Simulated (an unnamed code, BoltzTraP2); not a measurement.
**Strain and the band edges of K3SeCl (invented, antiperovskite type)**

Aim: how do the band edges of K3SeCl (invented, antiperovskite type) move and split under small strains? The cell was relaxed beforehand at this level; its volume lies 21.8 % under that of the starting entry.

Method: DFT PBE, scalar-relativistic, plane waves, PAW, in the unnamed code.

## (1) The starting structure

It takes space group Pm-3m (No. 221, cubic). The conventional cell has a = 6.194 Å, b = 6.194 Å, c = 6.194 Å, α = 90.00°, β = 90.00°, γ = 90.00°. Nearest to Cl lie 12 K at 4.38 Å. Nearest to Se lie 6 K at 3.10 Å. Nearest to K lie 2 Se at 3.10 Å. Farther neighbours and most contacts between anions are not listed.

## (2) Tight relaxation

The runs that follow take small differences, which need a base closer to rest than an ordinary relaxation gives.

File input.yaml:

```yaml
crystal:
  lattice:
    - [6.1942326876, 0.0, 0.0]
    - [0.0, 6.1942326876, 0.0]
    - [0.0, 0.0, 6.1942326876]
  atoms:
    - { symbol: Cl, position: [0.0, 0.0, 0.0] }
    - { symbol: Se, position: [0.5, 0.5, 0.5] }
    - { symbol: K, position: [0.5, 0.5, 0.0] }
    - { symbol: K, position: [0.5, 0.0, 0.5] }
    - { symbol: K, position: [0.0, 0.5, 0.5] }
kpoints:
  mp_grid: { grid: [6, 6, 6] }
hamiltonian:
  xc: pbe
scf:
  occupations: { method: fixed }
output:
  forces: true
  stress: true
  eigenvalues: true
  write_density: true
  write_potential: true
  elf: true
  volumetric_format: npy
relax:
  adjacent_minimum: "off"
  f_tol: 0.001
  max_steps: 60
  cell: { stress_tol: 0.01 }
```

The run is started by

```sh
$ dft run input.yaml --threads 4 --pin off --max-ram 9216MiB --backend cpu --events-out ev --progress --plain --runs-dir out
```

Numbers of over 12 decimals in the logs are rounded to 6 here.

Log:

```text
Engine: dft, x86_64-unknown-linux-gnu
Pseudopotentials: kind: paw
Pseudopotential: Cl, paw, valence charge 7, recommended cutoff 420 eV (normal), Cl.paw
Pseudopotential: Se, paw, valence charge 16, recommended cutoff 420 eV (normal), Se.paw
Pseudopotential: K, paw, valence charge 9, recommended cutoff 420 eV (normal), K.paw
Functional definition: PBE
  parameter kappa = 0.804
[...]
F+E_penalty+E_count = -11168.03547988 eV   max|allowed force component| = 6.732e-30 eV/Å   (the final SCF, on the basis selected at the relaxed cell)
  cell:  # Å, volume = 237.2614 Å³
    - [6.190737, 0, 0]
    - [0, 6.190737, 0]
    - [0, 0, 6.190737]
  atoms:
    - { symbol: Cl, position: [0, 0, 0] }
    - { symbol: Se, position: [0.5, 0.5, 0.5] }
    - { symbol: K, position: [0.5, 0.5, 0] }
    - { symbol: K, position: [0.5, 0, 0.5] }
    - { symbol: K, position: [0, 0.5, 0.5] }
[key lines of the parts left out:]
SCF converged after 5 iterations
Free energy (F): -11168.035480 eV
Fermi energy:    1.152036 eV
P = ⅓ Tr σ = -0.0003 GPa (-0.003 kbar)
```

Run time: 6.7 s. Hardware: 4 threads of Intel Xeon Platinum 8488C (Sapphire Rapids), shared host; peak memory 0.65 GiB.

Little changed from the start: no atom moved by 0.005 Å and no cell edge by 0.1 %.

Numbers from this step:

| Property | Result |
| --- | --- |
| free energy | -11168.0355 eV |
| pressure | -3.40e-4 GPa |
| energy per atom | -2233.6071 eV |
| volume per atom | 47.45 Å³ |
| VBM k | 0, 0, 0 |
| CBM k | 0, 0, 0 |
| gap on the ground-state mesh | 1.830 eV |
| direct gap on the ground-state mesh | 1.830 eV |

## (3) Effective masses

Central differences along 13 directions give the curvature at each extremum. Two step lengths are used, which the caption names.

File input.yaml:

```yaml
crystal:
  lattice:
    - [6.1907372348, 0.0, 0.0]
    - [0.0, 6.1907372348, 0.0]
    - [0.0, 0.0, 6.1907372348]
  atoms:
    - { symbol: Cl, position: [0.0, 0.0, 0.0] }
    - { symbol: Se, position: [0.5, 0.5, 0.5] }
    - { symbol: K, position: [0.5, 0.5, 0.0] }
    - { symbol: K, position: [0.5, 0.0, 0.5] }
    - { symbol: K, position: [0.0, 0.5, 0.5] }
kpoints:
  mp_grid: { grid: [6, 6, 6] }
hamiltonian:
  xc: pbe
scf:
  occupations: { method: gaussian, width: 0.01 }
  n_extra_bands: 11
output:
  eigenvalues: true
  eigenstates:
    kpoints:
      - [0.0, 0.0, 0.0]
      - [0.007882291, 0.0, 0.0]
      - [0.0, 0.007882291, 0.0]
      - [0.0, 0.0, 0.007882291]
      - [0.005573622, 0.005573622, 0.0]
      - [0.005573622, -0.005573622, 0.0]
      - [0.005573622, 0.0, 0.005573622]
      - [0.005573622, 0.0, -0.005573622]
      [... 98 more points cut here ...]
checkpoint:
  read: start.run
  write: ck
  compress: false
  write_wavefunctions: false
  write_every: 100000
```

Log:

```text
Warning: checkpoint.read: basis.xc_grid differs: saved 2, current 1 (points along each axis for each point of the dense box; where the key is left out runs that use forces, runs that use the stress, dielectric runs by a finite field, finite-displacement phonons, runs of phonons.displacement_patterns under a GGA or a meta-GGA, phonons by method: dfpt, dielectric runs by the response, runs on support functions, runs on [...]
[...]
--- Band table (eV; the first three rows and the last of 20) ---
  k-point 0: bands = [... 21 lower, -0.3028, 1.1521, 1.1521, 1.1521, 2.9818, 5.2955, 5.2955, 5.9966, ... 7 higher]
  k-point 1: bands = [... 21 lower, -0.3015, 0.9487, 1.1333, 1.1333, 3.2089, 5.3190, 5.4255, 6.0542, ... 7 higher]
  k-point 2: bands = [... 21 lower, -0.2990, 0.6045, 1.0966, 1.0966, 3.7481, 5.0760, 5.7796, 6.1926, ... 7 higher]
  k-point 19: bands = [... 21 lower, -0.3541, 0.3898, 0.3898, 0.3898, 5.8375, 5.9104, 5.9104, 5.9104, ... 7 higher]
[key lines of the parts left out:]
SCF converged after 2 iterations
Free energy (F): -11168.035587 eV
Fermi energy:    2.066938 eV
```

Run time: 6.7 s. Hardware: 4 threads; peak memory 0.81 GiB.

This step gave:

```yaml
free_energy: -11168.0356 eV
gap: 1.830 eV
least_direct_gap_at_the_extrema: 1.830 eV
```

Principal masses from central differences at 0.008 and 0.03 1/Å; none where several bands meet, where no mass tensor could be fitted or where the gap at the point is too small for a parabola. Band extrema:

| band | point | k1 | k2 | k3 | valleys in the zone | degeneracy | E - E_VBM (eV) | direct gap there (eV) | m1 (m_e) | m2 (m_e) | m3 (m_e) | DOS mass of one valley (m_e) | conductivity mass (m_e) | non-parabolicity (1/eV) |
| --- | --- | --- | --- | --- | --- | --- | --- | --- | --- | --- | --- | --- | --- | --- |
| conduction | Γ | 0 | 0 | 0 | 1 | 1 | 1.83 | 1.83 | 0.435 | 0.435 | 0.435 | 0.435 | 0.435 | - |
| valence | Γ | 0 | 0 | 0 | 1 | 3 | 0 | 1.83 | - | - | - | - | - | - |

The refined gap is 1.830 eV, within a few meV of the value on the ground-state mesh. The valence top is threefold here, which spin–orbit coupling would split.

## (4) Strained cell: uniform, +0.5 %

Uniform scaling of the cell gives the volume potentials and the stiffness against it.

The cell differs from the one that the last finished run ended in (a 6.191 → 6.222 Å, b 6.191 → 6.222 Å, c 6.191 → 6.222 Å).

File input.yaml:

```yaml
crystal:
  lattice:
    - [6.2216909209, 0.0, 0.0]
    - [0.0, 6.2216909209, 0.0]
    - [0.0, 0.0, 6.2216909209]
  atoms:
    - { symbol: Cl, position: [0.0, 0.0, 0.0] }
    - { symbol: Se, position: [0.5, 0.5, 0.5] }
    - { symbol: K, position: [0.5, 0.5, 0.0] }
    - { symbol: K, position: [0.5, 0.0, 0.5] }
    - { symbol: K, position: [0.0, 0.5, 0.5] }
kpoints:
  mp_grid: { grid: [4, 4, 4] }
hamiltonian:
  xc: pbe
scf:
  occupations: { method: gaussian, width: 0.01 }
  n_extra_bands: 9
output:
  forces: true
  stress: true
  eigenvalues: true
  eigenstates: { kpoints: [[0.0, 0.0, 0.0], [0.0, 0.0, 0.0]] }
  write_potential: true
  volumetric_format: npy
```

Log:

```text
[...]
Crystal: 5 atoms, lattice volume = 240.838 Å³
Basis set: ecut = 420 eV, 4729 PW (Γ), exchange–correlation on 90×90×90 points (8 copies of the dense FFT grid, shifted against one another)
Bands: 34, of which v1, the nominal top of the filled ones, is band 25 counted from 1 (24 counted from 0)
Symmetry: 48 space group operations
[...]
k-points: 10 of 64
[...]
k-point 0: bands = [... 21 lower, -0.3534, 1.0688, 1.0688, 1.0688, 2.8956, 5.2100, 5.2100, 5.9205, ... 5 higher]
  k-point 1: bands = [... 21 lower, -0.3508, 0.6961, 1.0331, 1.0331, 3.3597, 5.1652, 5.4932, 6.0412, ... 5 higher]
  k-point 2: bands = [... 21 lower, -0.3481, 0.3876, 0.9983, 0.9983, 4.3192, 4.3512, 5.9926, 6.1994, ... 5 higher]
  k-point 9: bands = [... 21 lower, -0.4033, 0.3298, 0.3298, 0.3298, 5.7497, 5.7994, 5.7994, 5.7994, ... 5 higher]
[key lines of the parts left out:]
SCF converged after 7 iterations
Free energy (F): -11168.033183 eV
Fermi energy:    1.982207 eV
P = ⅓ Tr σ = -0.1540 GPa (-1.540 kbar)
```

The job ended after 1.3 s (4 threads; peak memory 0.63 GiB).

From the run's Fermi level; bands 1 to 25 are filled. Levels at the listed points:

| k1 | k2 | k3 | band 23 (eV) | band 24 (eV) | band 25 (eV) | band 26 (eV) | band 27 (eV) | band 28 (eV) |
| --- | --- | --- | --- | --- | --- | --- | --- | --- |
| 0 | 0 | 0 | -0.9135 | -0.9135 | -0.9135 | 0.9134 | 3.228 | 3.228 |
| 0 | 0 | 0 | -0.9135 | -0.9135 | -0.9135 | 0.9134 | 3.228 | 3.228 |

The pressure is -0.15 GPa.

The run ends at a pressure of -0.15 GPa.

## (5) Strained cell: uniform, -0.5 %

The same strain reversed: the difference of the two runs gives the linear term.

The cell differs from the one that the last finished run ended in (a 6.222 → 6.160 Å, b 6.222 → 6.160 Å, c 6.222 → 6.160 Å).

Changes to input.yaml since step 4:

```diff
@@ -2,5 +2,5 @@
   lattice:
-    - [6.2216909209, 0.0, 0.0]
-    - [0.0, 6.2216909209, 0.0]
-    - [0.0, 0.0, 6.2216909209]
+    - [6.1597835486, 0.0, 0.0]
+    - [0.0, 6.1597835486, 0.0]
+    - [0.0, 0.0, 6.1597835486]
   atoms:
```

Log:

```text
[...]
Crystal: 5 atoms, lattice volume = 233.720 Å³
Basis set: ecut = 420 eV, 4553 PW (Γ), exchange–correlation on 90×90×90 points (8 copies of the dense FFT grid, shifted against one another)
Bands: 34, of which v1, the nominal top of the filled ones, is band 25 counted from 1 (24 counted from 0)
Symmetry: 48 space group operations
[...]
k-points: 10 of 64
[...]
k-point 0: bands = [... 21 lower, -0.2511, 1.2397, 1.2397, 1.2397, 3.0708, 5.3839, 5.3839, 6.0742, ... 5 higher]
  k-point 1: bands = [... 21 lower, -0.2488, 0.8453, 1.2008, 1.2008, 3.5464, 5.3588, 5.6717, 6.1978, ... 5 higher]
  k-point 2: bands = [... 21 lower, -0.2464, 0.5192, 1.1630, 1.1630, 4.5372, 4.5418, 6.1701, 6.3613, ... 5 higher]
  k-point 9: bands = [... 21 lower, -0.3039, 0.4531, 0.4531, 0.4531, 5.9270, 6.0254, 6.0254, 6.0254, ... 5 higher]
[key lines of the parts left out:]
SCF converged after 6 iterations
Free energy (F): -11168.033084 eV
Fermi energy:    2.155246 eV
P = ⅓ Tr σ = 0.1670 GPa (1.670 kbar)
```

Wall time 1.3 s (4 threads); peak memory 0.63 GiB.

From the run's Fermi level; bands 1 to 25 are filled. Levels at the listed points:

| k1 | k2 | k3 | band 23 (eV) | band 24 (eV) | band 25 (eV) | band 26 (eV) | band 27 (eV) | band 28 (eV) |
| --- | --- | --- | --- | --- | --- | --- | --- | --- |
| 0 | 0 | 0 | -0.9156 | -0.9156 | -0.9156 | 0.9155 | 3.229 | 3.229 |
| 0 | 0 | 0 | -0.9156 | -0.9156 | -0.9156 | 0.9155 | 3.229 | 3.229 |

The pressure is 0.17 GPa.

The run ends at a pressure of 0.17 GPa.

## (6) Strained cell: along z, +0.5 %

A stretch along z lowers the symmetry: it can split degenerate edges and shift valleys on the z axis against those on x and y.

The cell differs from the one that the last finished run ended in (a 6.160 → 6.191 Å, b 6.160 → 6.191 Å, c 6.160 → 6.222 Å).

Changes to input.yaml since step 5:

```diff
@@ -2,5 +2,5 @@
   lattice:
-    - [6.1597835486, 0.0, 0.0]
-    - [0.0, 6.1597835486, 0.0]
-    - [0.0, 0.0, 6.1597835486]
+    - [6.1907372348, 0.0, 0.0]
+    - [0.0, 6.1907372348, 0.0]
+    - [0.0, 0.0, 6.2216909209]
   atoms:
```

Log:

```text
[...]
Crystal: 5 atoms, lattice volume = 238.448 Å³
Basis set: ecut = 420 eV, 4705 PW (Γ), exchange–correlation on 90×90×90 points (8 copies of the dense FFT grid, shifted against one another)
Bands: 34, of which v1, the nominal top of the filled ones, is band 25 counted from 1 (24 counted from 0)
Symmetry: 16 space group operations
[...]
k-points: 18 of 64
[...]
k-point 0: bands = [... 21 lower, -0.3192, 1.1153, 1.1295, 1.1295, 2.9531, 5.2564, 5.2783, 5.9689, ... 5 higher]
  k-point 1: bands = [... 21 lower, -0.3168, 0.7424, 1.0936, 1.0936, 3.4194, 5.2181, 5.5604, 6.0956, ... 5 higher]
  k-point 2: bands = [... 21 lower, -0.3142, 0.4338, 1.0586, 1.0586, 4.3820, 4.4119, 6.0533, 6.2525, ... 5 higher]
  k-point 17: bands = [... 21 lower, -0.3699, 0.3692, 0.3692, 0.3724, 5.8081, 5.8636, 5.8787, 5.8787, ... 5 higher]
[key lines of the parts left out:]
SCF converged after 7 iterations
Free energy (F): -11168.034396 eV
Fermi energy:    2.041312 eV
P = ⅓ Tr σ = -0.0513 GPa (-0.513 kbar)
```

Wall time 1.9 s (4 threads); peak memory 0.64 GiB; 6.8 s of CPU time.

From the run's Fermi level; bands 1 to 25 are filled. Levels at the listed points:

| k1 | k2 | k3 | band 23 (eV) | band 24 (eV) | band 25 (eV) | band 26 (eV) | band 27 (eV) | band 28 (eV) |
| --- | --- | --- | --- | --- | --- | --- | --- | --- |
| 0 | 0 | 0 | -0.926 | -0.9118 | -0.9118 | 0.9118 | 3.215 | 3.237 |
| 0 | 0 | 0 | -0.926 | -0.9118 | -0.9118 | 0.9118 | 3.215 | 3.237 |

At this level the gap is 1.82 eV on the k-mesh of the self-consistent run, which can miss the band edges.

## (7) Strained cell: along z, -0.5 %

The opposite sign, so that central differences cancel the even orders.

The cell differs from the one that the last finished run ended in (c 6.222 → 6.160 Å).

Changes to input.yaml since step 6:

```diff
@@ -4,3 +4,3 @@
     - [0.0, 6.1907372348, 0.0]
-    - [0.0, 0.0, 6.2216909209]
+    - [0.0, 0.0, 6.1597835486]
   atoms:
```

Log:

```text
[...]
Crystal: 5 atoms, lattice volume = 236.075 Å³
Basis set: ecut = 420 eV, 4641 PW (Γ), exchange–correlation on 90×90×90 points (8 copies of the dense FFT grid, shifted against one another)
Bands: 34, of which v1, the nominal top of the filled ones, is band 25 counted from 1 (24 counted from 0)
Symmetry: 16 space group operations
[...]
k-points: 18 of 64
[...]
k-point 0: bands = [... 21 lower, -0.2841, 1.1767, 1.1767, 1.1917, 3.0116, 5.3145, 5.3365, 6.0174, ... 5 higher]
  k-point 1: bands = [... 21 lower, -0.2839, 0.7976, 1.1381, 1.1381, 3.4849, 5.3048, 5.6034, 6.1424, ... 5 higher]
  k-point 2: bands = [... 21 lower, -0.2813, 0.4716, 1.1005, 1.1005, 4.4749, 4.4772, 6.1081, 6.3083, ... 5 higher]
  k-point 17: bands = [... 21 lower, -0.3371, 0.4093, 0.4123, 0.4123, 5.8671, 5.9441, 5.9441, 5.9593, ... 5 higher]
[key lines of the parts left out:]
SCF converged after 6 iterations
Free energy (F): -11168.034362 eV
Fermi energy:    2.101658 eV
P = ⅓ Tr σ = 0.0556 GPa (0.556 kbar)
```

Elapsed: 1.9 s, on 4 threads; peak memory 0.67 GiB; 6.8 s of CPU time.

From the run's Fermi level; bands 1 to 25 are filled. Levels at the listed points:

| k1 | k2 | k3 | band 23 (eV) | band 24 (eV) | band 25 (eV) | band 26 (eV) | band 27 (eV) | band 28 (eV) |
| --- | --- | --- | --- | --- | --- | --- | --- | --- |
| 0 | 0 | 0 | -0.9249 | -0.9249 | -0.9099 | 0.9099 | 3.213 | 3.235 |
| 0 | 0 | 0 | -0.9249 | -0.9249 | -0.9099 | 0.9099 | 3.213 | 3.235 |

The run ends at a pressure of 0.06 GPa.

## (8) Strained cell: shear along [111], +0.5 %

A shear along [111] gives the trigonal potential and C44.

The cell differs from the one that the last finished run ended in (c 6.160 → 6.191 Å, α 90.0 → 89.4°, β 90.0 → 89.4°, γ 90.0 → 89.4°).

Changes to input.yaml since step 7:

```diff
@@ -2,5 +2,5 @@
   lattice:
-    - [6.1907372348, 0.0, 0.0]
-    - [0.0, 6.1907372348, 0.0]
-    - [0.0, 0.0, 6.1597835486]
+    - [6.1907372348, 0.0309536862, 0.0309536862]
+    - [0.0309536862, 6.1907372348, 0.0309536862]
+    - [0.0309536862, 0.0309536862, 6.1907372348]
   atoms:
```

Log:

```text
[...]
Crystal: 5 atoms, lattice volume = 237.244 Å³
Basis set: ecut = 420 eV, 4651 PW (Γ), exchange–correlation on 90×90×90 points (8 copies of the dense FFT grid, shifted against one another)
Bands: 34, of which v1, the nominal top of the filled ones, is band 25 counted from 1 (24 counted from 0)
Symmetry: 12 space group operations
[...]
k-points: 13 of 64
[...]
k-point 0: bands = [... 21 lower, -0.3006, 1.1469, 1.1571, 1.1571, 2.9825, 5.2970, 5.2970, 5.9777, ... 5 higher]
  k-point 1: bands = [... 21 lower, -0.2993, 0.7703, 1.1138, 1.1193, 3.4524, 5.2617, 5.5825, 6.1071, ... 5 higher]
  k-point 2: bands = [... 21 lower, -0.2970, 0.4532, 1.0780, 1.0824, 4.4294, 4.4438, 6.0814, 6.2593, ... 5 higher]
  k-point 12: bands = [... 21 lower, -0.3533, 0.3743, 0.4000, 0.4000, 5.8362, 5.8616, 5.9374, 5.9374, ... 5 higher]
[key lines of the parts left out:]
SCF converged after 6 iterations
Free energy (F): -11168.034345 eV
Fermi energy:    2.069814 eV
P = ⅓ Tr σ = 0.0005 GPa (0.005 kbar)
```

It took 1.5 s on 4 threads; peak memory 0.64 GiB.

[end of part 1 of 2]

[Launcher and loader lines and one remark on files are left out of these logs.]

[Logs are printed without paths, hosts, clocks, repeated set-up lines and the standing remarks that a program may print on its own settings, such as how far it seeks lower states.]

[Hosts, paths, dates, database ids (printed as entryN), source tags and the programs' standing remarks are cut or masked in the printed files.]
